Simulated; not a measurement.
**I(V) of Pd(100) / 1 layer LiF / Pd(100)**

How does Pd(100) / 1 layer LiF / Pd(100) conduct as the bias rises, and where does the voltage fall?

Calculated with an electronic-structure code; plane-wave DFT, PBE+D3(BJ), PAW files; relaxation of a short slab with its lowest layers held; PAW set soft_1, in the first sound run; inputs show where later runs differ.

## Step 1: The structure

The cell holds 10 atoms: 8 Pd, 1 F and 1 Li. Cell: a = 2.751 Å, b = 2.751 Å, c = 32.469 Å, α = 90.0°, β = 90.0°, γ = 90.0°. It derives from LiF and Pd. Vacuum lies along c.

## Step 2: Relaxing the junction's middle

The distances at the junction aren't known in advance. A short slab of four layers a side finds them cheaply; its lowest layers are held. D3(BJ) dispersion is added in case the barrier binds weakly; it also acts between the metal's atoms, where it tends to overbind.

Contents of input.yaml:

```yaml
crystal:
  lattice:
    - [2.7505039575, 0.0, 0.0]
    - [0.0, 2.7505039575, 0.0]
    - [0.0, 0.0, 32.4694]
  atoms:
    - { symbol: Pd, position: [0.5, 0.5, 0.1847893709] }
    - { symbol: Pd, position: [0.0, 0.0, 0.2446888455] }
    - { symbol: Pd, position: [0.5, 0.5, 0.3045883201] }
    - { symbol: Pd, position: [0.0, 0.0, 0.3644877947] }
    - { symbol: F, position: [0.0, 0.0, 0.4538026573] }
    - { symbol: Li, position: [0.5, 0.5, 0.4538026573] }
    - { symbol: Pd, position: [0.0, 0.0, 0.5431175199] }
    - { symbol: Pd, position: [0.5, 0.5, 0.6030169945] }
    - { symbol: Pd, position: [0.0, 0.0, 0.662916469] }
    - { symbol: Pd, position: [0.5, 0.5, 0.7228159436] }
kpoints:
  mp_grid: { grid: [9, 9, 1] }
hamiltonian:
  xc: pbe
  dispersion: d3bj
  pseudopotentials: { kind: paw, paw: { folder: soft_1 } }
scf:
  occupations: { method: fermi_dirac, width: 0.1 }
relax:
  f_tol: 0.03
  max_steps: 80
  constraints: [{ sites: [0, 1] }]
output:
  write_potential: true
  write_density: true
  volumetric_format: npy
```

On the command line:

```sh
dft run input.yaml --threads 4 --pin off --max-ram 15360MiB --backend cpu --events-out ev --progress --plain --runs-dir out
```

Numbers of over 12 decimals in the logs are rounded to 6 here.

The log of the run:

```text
Warning: crystal.symmetry: narrowed to the stabiliser of the relax constraints — unitary ops 16 → 8; lowered at sites 0, 1, 8, 9 (the operations that carried what is held of a site onto what its image site leaves free; the constrained walk keeps no symmetry that its constraints do not admit)
Engine: dft, aarch64-unknown-linux-gnu
Pseudopotentials: kind: paw
Pseudopotential: Pd, paw, valence charge 18, recommended cutoff 420 eV (normal), soft_1/Pd.paw
Pseudopotential: F, paw, valence charge 7, recommended cutoff 420 eV (normal), soft_1/F.paw
Pseudopotential: Li, paw, valence charge 3, recommended cutoff 420 eV (normal), soft_1/Li.paw
Functional definition: PBE
  parameter kappa = 0.804
  parameter beta = 0.066725
  exchange = pbe_x(kappa = kappa, mu = beta*pi^2/3)
  correlation = pbe_c(beta = beta)
Crystal: 10 atoms, lattice volume = 245.640 Å³
Basis set: ecut = 420 eV, 4881 PW (Γ), exchange–correlation on 40×40×450 points (8 copies of the dense FFT grid, shifted against one another)
Bands: 93, of which v1, the nominal top of the filled ones, is band 77 counted from 1 (76 counted from 0)
Symmetry: 8 space group operations
k-points: 15 of 81
Non-local potential: Pd, projectors of the file, l = 0: 2, l = 1: 2, l = 2: 2, l = 3: 1
Non-local potential: F, projectors of the file, l = 0: 2, l = 1: 2, l = 2: 1
Non-local potential: Li, projectors of the file, l = 0: 3, l = 1: 2, l = 2: 1
PAW form: soft (Blöchl's): semilocal exchange-correlation on the pseudo side does not see the compensation charge
PAW one-centre angular grid: Pd, 590 points (default); XC on 64 Gauss nodes
PAW one-centre angular grid: F, 110 points (default); XC on 64 Gauss nodes
PAW one-centre angular grid: Li, 110 points (default); XC on 96 Gauss nodes
Initial density: superposition of atomic densities (neutral atoms: chi_scale 0, normalization atom)
Initial wavefunctions: pseudopotential atomic-orbital guess
Functional: x = pbe(κ = 0.804, μ = 0.219515), c = pbe(β = 0.066725)
SCF iter   1: F=—  HF=-56812.891303 eV  |F-HF|=—  |Δ(HF+E_count)|=         —  Δρ=1.31e-1  dr2=8.97e1  ethr=3.10e-3  ⟨swp⟩=6.8  Hψ=5403  notcnv=0  defer=17
preconditioner: auto → LDOS  [metal: Δε(μ)=0.026 eV  Ē_g=6.877 eV  σ=0.100 eV  W_gap=0.06  n_scr=70 (ndim 8)  ℏωp=22.0 eV  f_vac=0.376  D(μ)=14.42/eV (n_scr^D=152)  β→1.0]
SCF iter   2: F=—  HF=-56813.096113 eV  |F-HF|=—  |Δ(HF+E_count)|=   2.05e-1  Δρ=1.48e-1  dr2=4.55e1  ethr=3.10e-3  ⟨swp⟩=3.9  Hψ=3843  notcnv=0  defer=55
SCF iter   3: F=—  HF=-56801.391445 eV  |F-HF|=—  |Δ(HF+E_count)|=    1.17e1  Δρ=2.37e-2  dr2=1.74e0  ethr=3.10e-3  ⟨swp⟩=2.9  Hψ=3397  notcnv=0  defer=90
SCF iter   4: F=—  HF=-56801.197342 eV  |F-HF|=—  |Δ(HF+E_count)|=   1.94e-1  Δρ=1.00e-2  dr2=9.38e-1  ethr=1.13e-3  ⟨swp⟩=2.5  Hψ=2452  notcnv=0  defer=74
SCF iter   5: F=—  HF=-56801.155136 eV  |F-HF|=—  |Δ(HF+E_count)|=   4.22e-2  Δρ=4.96e-3  dr2=3.42e-1  ethr=6.09e-4  ⟨swp⟩=2.0  Hψ=2082  notcnv=0  defer=74
SCF iter   6: F=—  HF=-56801.146734 eV  |F-HF|=—  |Δ(HF+E_count)|=   8.40e-3  Δρ=2.55e-3  dr2=6.01e-2  ethr=2.22e-4  ⟨swp⟩=1.5  Hψ=1355  notcnv=0  defer=74
SCF iter   7: F=—  HF=-56801.143319 eV  |F-HF|=—  |Δ(HF+E_count)|=   3.41e-3  Δρ=6.78e-4  dr2=4.88e-3  ethr=3.90e-5  ⟨swp⟩=2.0  Hψ=1857  notcnv=0  defer=74
SCF iter   8: F=—  HF=-56801.142978 eV  |F-HF|=—  |Δ(HF+E_count)|=   3.42e-4  Δρ=2.91e-4  dr2=1.17e-3  ethr=3.17e-6  ⟨swp⟩=2.0  Hψ=1901  notcnv=0  defer=73
SCF iter   9: F=—  HF=-56801.143028 eV  |F-HF|=—  |Δ(HF+E_count)|=   5.04e-5  Δρ=1.48e-4  dr2=2.26e-4  ethr=7.62e-7  ⟨swp⟩=1.7  Hψ=1387  notcnv=0  defer=73
SCF iter  10: F=-56801.143014 eV  HF=-56801.143025 eV  |F-HF|=1.10e-5  |Δ(HF+E_count)|=   2.65e-6  Δρ=3.89e-5  dr2=1.43e-5  ethr=1.46e-8  ⟨swp⟩=11.3  Hψ=12018  notcnv=0
SCF 1 converged in 10 iterations: F = -56801.143014 eV  dr2 = 1.43e-5
  greatest PAW one-centre occupation: 1.000 electrons in one spin orbital (limit 2), on the Li atom at site 5 (counted from 0), in its partial waves of l = 0
relax step   1: F+E_penalty+E_count = -56801.14301439 eV  Δ(F+E_penalty+E_count) = +0.000e0 eV  max|allowed force component| = 1.905e-1 eV/Å  Δτ_max = 0.0000 Å  (10 SCF iters, dr2 threshold 2.25e-5 eV, accepted)
Initial density: handed on by an earlier stage of this run
Initial wavefunctions: those handed on with the density
SCF iter   1: F=—  HF=-56801.343356 eV  |F-HF|=—  |Δ(HF+E_count)|=         —  Δρ=1.74e-2  dr2=5.53e0  ethr=3.10e-3  ⟨swp⟩=5.1  Hψ=4016  notcnv=0  defer=47
preconditioner: auto → LDOS  [metal: Δε(μ)=0.005 eV  Ē_g=8.037 eV  σ=0.100 eV  W_gap=0.01  n_scr=70 (ndim 8)  ℏωp=22.2 eV  f_vac=0.380  D(μ)=16.40/eV (n_scr^D=194)  β→1.0]
SCF iter   2: F=—  HF=-56801.286800 eV  |F-HF|=—  |Δ(HF+E_count)|=   5.66e-2  Δρ=9.67e-3  dr2=7.44e-1  ethr=3.10e-3  ⟨swp⟩=2.0  Hψ=2180  notcnv=0  defer=73
SCF iter   3: F=—  HF=-56801.200959 eV  |F-HF|=—  |Δ(HF+E_count)|=   8.58e-2  Δρ=5.02e-3  dr2=9.09e-2  ethr=4.83e-4  ⟨swp⟩=2.2  Hψ=2296  notcnv=0  defer=74
SCF iter   4: F=—  HF=-56801.181557 eV  |F-HF|=—  |Δ(HF+E_count)|=   1.94e-2  Δρ=8.23e-4  dr2=3.17e-3  ethr=5.91e-5  ⟨swp⟩=2.1  Hψ=2370  notcnv=0  defer=74
SCF iter   5: F=—  HF=-56801.181068 eV  |F-HF|=—  |Δ(HF+E_count)|=   4.89e-4  Δρ=3.88e-4  dr2=1.36e-3  ethr=2.06e-6  ⟨swp⟩=2.0  Hψ=1959  notcnv=0  defer=74
SCF iter   6: F=—  HF=-56801.180786 eV  |F-HF|=—  |Δ(HF+E_count)|=   2.82e-4  Δρ=2.72e-4  dr2=5.11e-4  ethr=8.83e-7  ⟨swp⟩=1.1  Hψ=1322  notcnv=0  defer=74
SCF iter   7: F=—  HF=-56801.180774 eV  |F-HF|=—  |Δ(HF+E_count)|=   1.21e-5  Δρ=1.44e-4  dr2=1.28e-4  ethr=3.32e-7  ⟨swp⟩=1.1  Hψ=1343  notcnv=0  defer=74
SCF iter   8: F=—  HF=-56801.180769 eV  |F-HF|=—  |Δ(HF+E_count)|=   5.49e-6  Δρ=4.83e-5  dr2=1.55e-5  ethr=8.34e-8  ⟨swp⟩=1.7  Hψ=1435  notcnv=0  defer=74
SCF iter   9: F=—  HF=-56801.180769 eV  |F-HF|=—  |Δ(HF+E_count)|=   5.84e-7  Δρ=1.38e-5  dr2=2.97e-6  ethr=1.01e-8  ⟨swp⟩=2.0  Hψ=1781  notcnv=0  defer=74
SCF iter  10: F=-56801.180769 eV  HF=-56801.180769 eV  |F-HF|=5.83e-8  |Δ(HF+E_count)|=   7.69e-8  Δρ=5.87e-6  dr2=1.80e-7  ethr=1.47e-9  ⟨swp⟩=10.7  Hψ=10465  notcnv=0
SCF 2 converged in 10 iterations: F = -56801.180769 eV  dr2 = 1.80e-7
relax step   2: F+E_penalty+E_count = -56801.18076907 eV  Δ(F+E_penalty+E_count) = -3.775e-2 eV  max|allowed force component| = 5.413e-2 eV/Å  Δτ_max = 0.1930 Å  (10 SCF iters, dr2 threshold 2.27e-6 eV, accepted)
SCF iter   1: F=—  HF=-56801.447938 eV  |F-HF|=—  |Δ(HF+E_count)|=         —  Δρ=2.22e-2  dr2=1.26e1  ethr=3.10e-3  ⟨swp⟩=5.1  Hψ=3910  notcnv=0  defer=50
preconditioner: auto → LDOS  [metal: Δε(μ)=0.015 eV  Ē_g=8.047 eV  σ=0.100 eV  W_gap=0.04  n_scr=70 (ndim 8)  ℏωp=22.2 eV  f_vac=0.382  D(μ)=16.07/eV (n_scr^D=194)  β→1.0]
SCF iter   2: F=—  HF=-56801.369156 eV  |F-HF|=—  |Δ(HF+E_count)|=   7.88e-2  Δρ=1.22e-2  dr2=1.07e0  ethr=3.10e-3  ⟨swp⟩=2.1  Hψ=2311  notcnv=0  defer=71
SCF iter   3: F=—  HF=-56801.260821 eV  |F-HF|=—  |Δ(HF+E_count)|=   1.08e-1  Δρ=7.88e-3  dr2=3.20e-1  ethr=6.95e-4  ⟨swp⟩=2.5  Hψ=2360  notcnv=0  defer=72
SCF iter   4: F=—  HF=-56801.207031 eV  |F-HF|=—  |Δ(HF+E_count)|=   5.38e-2  Δρ=7.40e-4  dr2=6.28e-3  ethr=2.08e-4  ⟨swp⟩=2.0  Hψ=2147  notcnv=0  defer=72
SCF iter   5: F=—  HF=-56801.206263 eV  |F-HF|=—  |Δ(HF+E_count)|=   7.68e-4  Δρ=4.37e-4  dr2=2.23e-3  ethr=4.08e-6  ⟨swp⟩=2.7  Hψ=2260  notcnv=0  defer=72
SCF iter   6: F=—  HF=-56801.206247 eV  |F-HF|=—  |Δ(HF+E_count)|=   1.61e-5  Δρ=2.61e-4  dr2=6.98e-4  ethr=1.45e-6  ⟨swp⟩=1.4  Hψ=1364  notcnv=0  defer=72
SCF iter   7: F=—  HF=-56801.206239 eV  |F-HF|=—  |Δ(HF+E_count)|=   8.82e-6  Δρ=1.46e-4  dr2=1.68e-4  ethr=4.53e-7  ⟨swp⟩=1.1  Hψ=1367  notcnv=0  defer=72
SCF iter   8: F=—  HF=-56801.206235 eV  |F-HF|=—  |Δ(HF+E_count)|=   3.36e-6  Δρ=5.48e-5  dr2=2.08e-5  ethr=1.09e-7  ⟨swp⟩=1.3  Hψ=1443  notcnv=0  defer=72
SCF iter   9: F=—  HF=-56801.205966 eV  |F-HF|=—  |Δ(HF+E_count)|=   2.69e-4  Δρ=1.76e-5  dr2=8.79e-6  ethr=1.35e-8  ⟨swp⟩=2.1  Hψ=1932  notcnv=0  defer=72
SCF iter  10: F=—  HF=-56801.205966 eV  |F-HF|=—  |Δ(HF+E_count)|=   2.88e-7  Δρ=7.30e-6  dr2=6.64e-7  ethr=5.71e-9  ⟨swp⟩=2.0  Hψ=1468  notcnv=0  defer=72
SCF iter  11: F=-56801.205966 eV  HF=-56801.205966 eV  |F-HF|=3.22e-8  |Δ(HF+E_count)|=   9.85e-8  Δρ=2.68e-6  dr2=6.05e-8  ethr=6.49e-11  ⟨swp⟩=8.8  Hψ=10277  notcnv=0
SCF 3 converged in 11 iterations: F = -56801.205966 eV  dr2 = 6.05e-8
relax step   3: F+E_penalty+E_count = -56801.20596590 eV  Δ(F+E_penalty+E_count) = -2.520e-2 eV  max|allowed force component| = 4.256e-2 eV/Å  Δτ_max = 0.1939 Å  (11 SCF iters, accepted)
[...]
relax step   4: F+E_penalty+E_count = -56801.22226362 eV  Δ(F+E_penalty+E_count) = -1.630e-2 eV  max|allowed force component| = 7.150e-2 eV/Å  Δτ_max = 0.1908 Å  (12 SCF iters, accepted)
[...]
relax step   5: F+E_penalty+E_count = -56801.22531941 eV  Δ(F+E_penalty+E_count) = -3.056e-3 eV  max|allowed force component| = 4.942e-2 eV/Å  Δτ_max = 0.1962 Å  (10 SCF iters, dr2 threshold 3.16e-6 eV, accepted)
[...]
relax step   6: F+E_penalty+E_count = -56801.22751815 eV  Δ(F+E_penalty+E_count) = -2.199e-3 eV  max|allowed force component| = 2.531e-2 eV/Å  Δτ_max = 0.0560 Å  (8 SCF iters, dr2 threshold 1.17e-6 eV, accepted)
iter 1 solved again at ethr=5.43e-10 eV; its pass at ethr=3.10e-3 eV (dr2=8.37e-7 eV) is discarded
SCF iter   1: F=—  HF=-56801.227436 eV  |F-HF|=—  |Δ(HF+E_count)|=         —  Δρ=1.16e-5  dr2=8.38e-7  ethr=5.43e-10  ⟨swp⟩=1.1  Hψ=3331  notcnv=0  defer=69
preconditioner: auto → LDOS  [metal: Δε(μ)=0.022 eV  Ē_g=8.093 eV  σ=0.100 eV  W_gap=0.06  n_scr=70 (ndim 8)  ℏωp=22.2 eV  f_vac=0.391  D(μ)=16.61/eV (n_scr^D=196)  β→1.0]
SCF iter   2: F=—  HF=-56801.227519 eV  |F-HF|=—  |Δ(HF+E_count)|=   8.24e-5  Δρ=6.74e-6  dr2=4.43e-7  ethr=5.43e-10  ⟨swp⟩=2.0  Hψ=2083  notcnv=0  defer=69
SCF iter   3: F=—  HF=-56801.227519 eV  |F-HF|=—  |Δ(HF+E_count)|=   1.96e-9  Δρ=5.69e-6  dr2=1.20e-7  ethr=2.88e-10  ⟨swp⟩=2.3  Hψ=2053  notcnv=0  defer=69
SCF iter   4: F=-56801.227519 eV  HF=-56801.227519 eV  |F-HF|=1.27e-8  |Δ(HF+E_count)|=   9.18e-9  Δρ=2.16e-6  dr2=2.63e-8  ethr=6.49e-11  ⟨swp⟩=9.7  Hψ=9332  notcnv=0
SCF 7 converged in 4 iterations: F = -56801.227519 eV  dr2 = 2.63e-8
relax step   7: F+E_penalty+E_count = -56801.22751879 eV  Δ(F+E_penalty+E_count) = -6.390e-7 eV  max|allowed force component| = 2.526e-2 eV/Å  Δτ_max = 0.0000 Å  (4 SCF iters, accepted)
NSCF: frozen V_eff on 15 k-points
the band table was solved once a step of the walk had ended and its energy, with any forces and stress, was formed, with the checks that follow a solve (7061 applications of the Hamiltonian). They found nothing against the state; the energy, forces and stress were not computed again (output.eigenvalues in the input reference)
WARN: The output density's exchange-correlation potential varies sharply where the density is thin. Do not read a vacuum level from v_tot or v_xc, or from such a field of the output density. On a cell that repeats whose density bears no net charge and no dipole along the vacuum's axis use v_es (v_loc + v_h of the components); under efield.dipole_correction with no amplitude use v_es + v_field, which holds any externa [...]
SCF converged after 4 iterations
Free energy (F): -56801.227519 eV
Harris-Foulkes:  -56801.227519 eV  (|F-HF|=1.27e-8)
Internal energy: -56800.708107 eV  (E = F + TS)
E sigma→0 (E₀):  -56800.967813 eV
Entropy (-TS):   -0.519412 eV (-51.941 meV/atom)
Fermi energy:    7.489435 eV
--- Per-component energies (eV) ---
  E_band       = -2926.738037
  E_kinetic    = 3804.802074
  E_local      = -256145.487761  (includes V_loc(G=0)·N_el)
  E_nonlocal   = 3036.182333
  E_hartree    = 125696.796541
  E_xc         = -1191.368755
  E_vxc        = -1507.734975  (∫ρ·V_xc dr)
  E_paw        = -30718.700726  (= ΣΔE_a)
  E_vpaw       = -3508.092982  (= ΣTr[D̂ρ^β])
  E_aug_tail   = 0.002911  (compensation charges beyond the density's cutoff)
  E_ewald      = 98721.664982
  E_disp       = -4.599707  (pairwise vdW)
  E_smearing   = -0.519412  (= −TS)
  E_closure    = 0.000000  (closes the sum)
  Σ components = -56801.227519   (vs F -56801.227519, Δ=0.00e0)
--- Forces (eV/Å), atoms counted from 1 ---
  atom   1  Pd     0.00000000     0.00000000    -0.00664780
  atom   2  Pd     0.00000000     0.00000000    -0.01088215
  atom   3  Pd    -0.00000000     0.00000000    -0.00683584
  atom   4  Pd     0.00000000     0.00000000     0.02525861
  atom   5  F     -0.00000000     0.00000000    -0.00118568
  atom   6  Li     0.00000000     0.00000000    -0.00121177
  atom   7  Pd     0.00000000     0.00000000    -0.00957024
  atom   8  Pd     0.00000000     0.00000000    -0.00277975
  atom   9  Pd     0.00000000     0.00000000     0.00664668
  atom  10  Pd    -0.00000000     0.00000000     0.00717815
  max |Σ_I F_I| component: 2.98e-5 eV/Å
--- Band table (eV; the first three rows and the last of 15) ---
  k-point 0: bands = [... 73 lower, 6.8874, 6.9800, 7.3025, 7.3031, 7.4699, 7.4699, 7.5743, 7.5743, ... 12 higher]
  k-point 1: bands = [... 73 lower, 7.0909, 7.0925, 7.1147, 7.1210, 7.3312, 7.3682, 7.3710, 7.6236, ... 12 higher]
  k-point 2: bands = [... 73 lower, 6.8352, 6.8358, 6.9602, 6.9688, 7.4082, 7.4148, 7.5631, 7.5645, ... 12 higher]
  k-point 14: bands = [... 73 lower, 7.8712, 7.8726, 7.9559, 7.9561, 11.1223, 11.1654, 12.3439, 12.3908, ... 12 higher]
--- Relaxed structure (7 steps of the walk, 7 accepted, 0 SCFs on fresh bases) ---
  F+E_penalty+E_count = -56801.22751879 eV   max|allowed force component| = 2.526e-2 eV/Å
  atoms:
    - { symbol: Pd, position: [0.5, 0.5, 0.18478937093] }
    - { symbol: Pd, position: [0.0, 0.0, 0.244689] }
    - { symbol: Pd, position: [0.5, 0.5, 0.304562] }
    - { symbol: Pd, position: [0, 0.0, 0.364567] }
    - { symbol: F, position: [0, 0.0, 0.443644] }
    - { symbol: Li, position: [0.5, 0.5, 0.443656] }
    - { symbol: Pd, position: [0, 0.0, 0.522635] }
    - { symbol: Pd, position: [0.5, 0.5, 0.582719] }
    - { symbol: Pd, position: [0, 0.0, 0.642612] }
    - { symbol: Pd, position: [0.5, 0.5, 0.702508] }
```

Elapsed: 77 s, on 4 threads of Arm Neoverse V1, shared host; peak memory 0.89 GiB; 5 min of CPU time.

Relaxation path:

```csv
step,energy less that of the first step (eV),largest force component (eV/Å)
1,0.0000,0.1905
2,-0.0378,0.0541
3,-0.0630,0.0426
4,-0.0793,0.0715
5,-0.0823,0.0494
6,-0.0845,0.0253
7,-0.0845,0.0253
```

The atoms that moved most (Å):

```csv
atom,dx,dy,dz,length
Pd7,0.000,0.000,-0.665,0.665
Pd10,0.000,0.000,-0.659,0.659
Pd9,0.000,0.000,-0.659,0.659
Pd8,0.000,0.000,-0.659,0.659
F5,0.000,0.000,-0.330,0.330
Li6,0.000,0.000,-0.329,0.329
```

This step gave:

* free energy: -56801.2275 eV
* energy at zero smearing: -56800.9678 eV
* Fermi energy: 7.489 eV

The largest force component on a free atom ends at 0.025 eV/Å, under the tolerance of 0.03, after 7 steps.

(Continued in part 2 of 2.)

[Logs are printed without paths, hosts, clocks, repeated set-up lines and the standing remarks that a program may print on its own settings, such as how far it seeks lower states.]

[Hosts, paths, dates, database ids (printed as entryN), source tags and the programs' standing remarks are cut or masked in the printed files.]
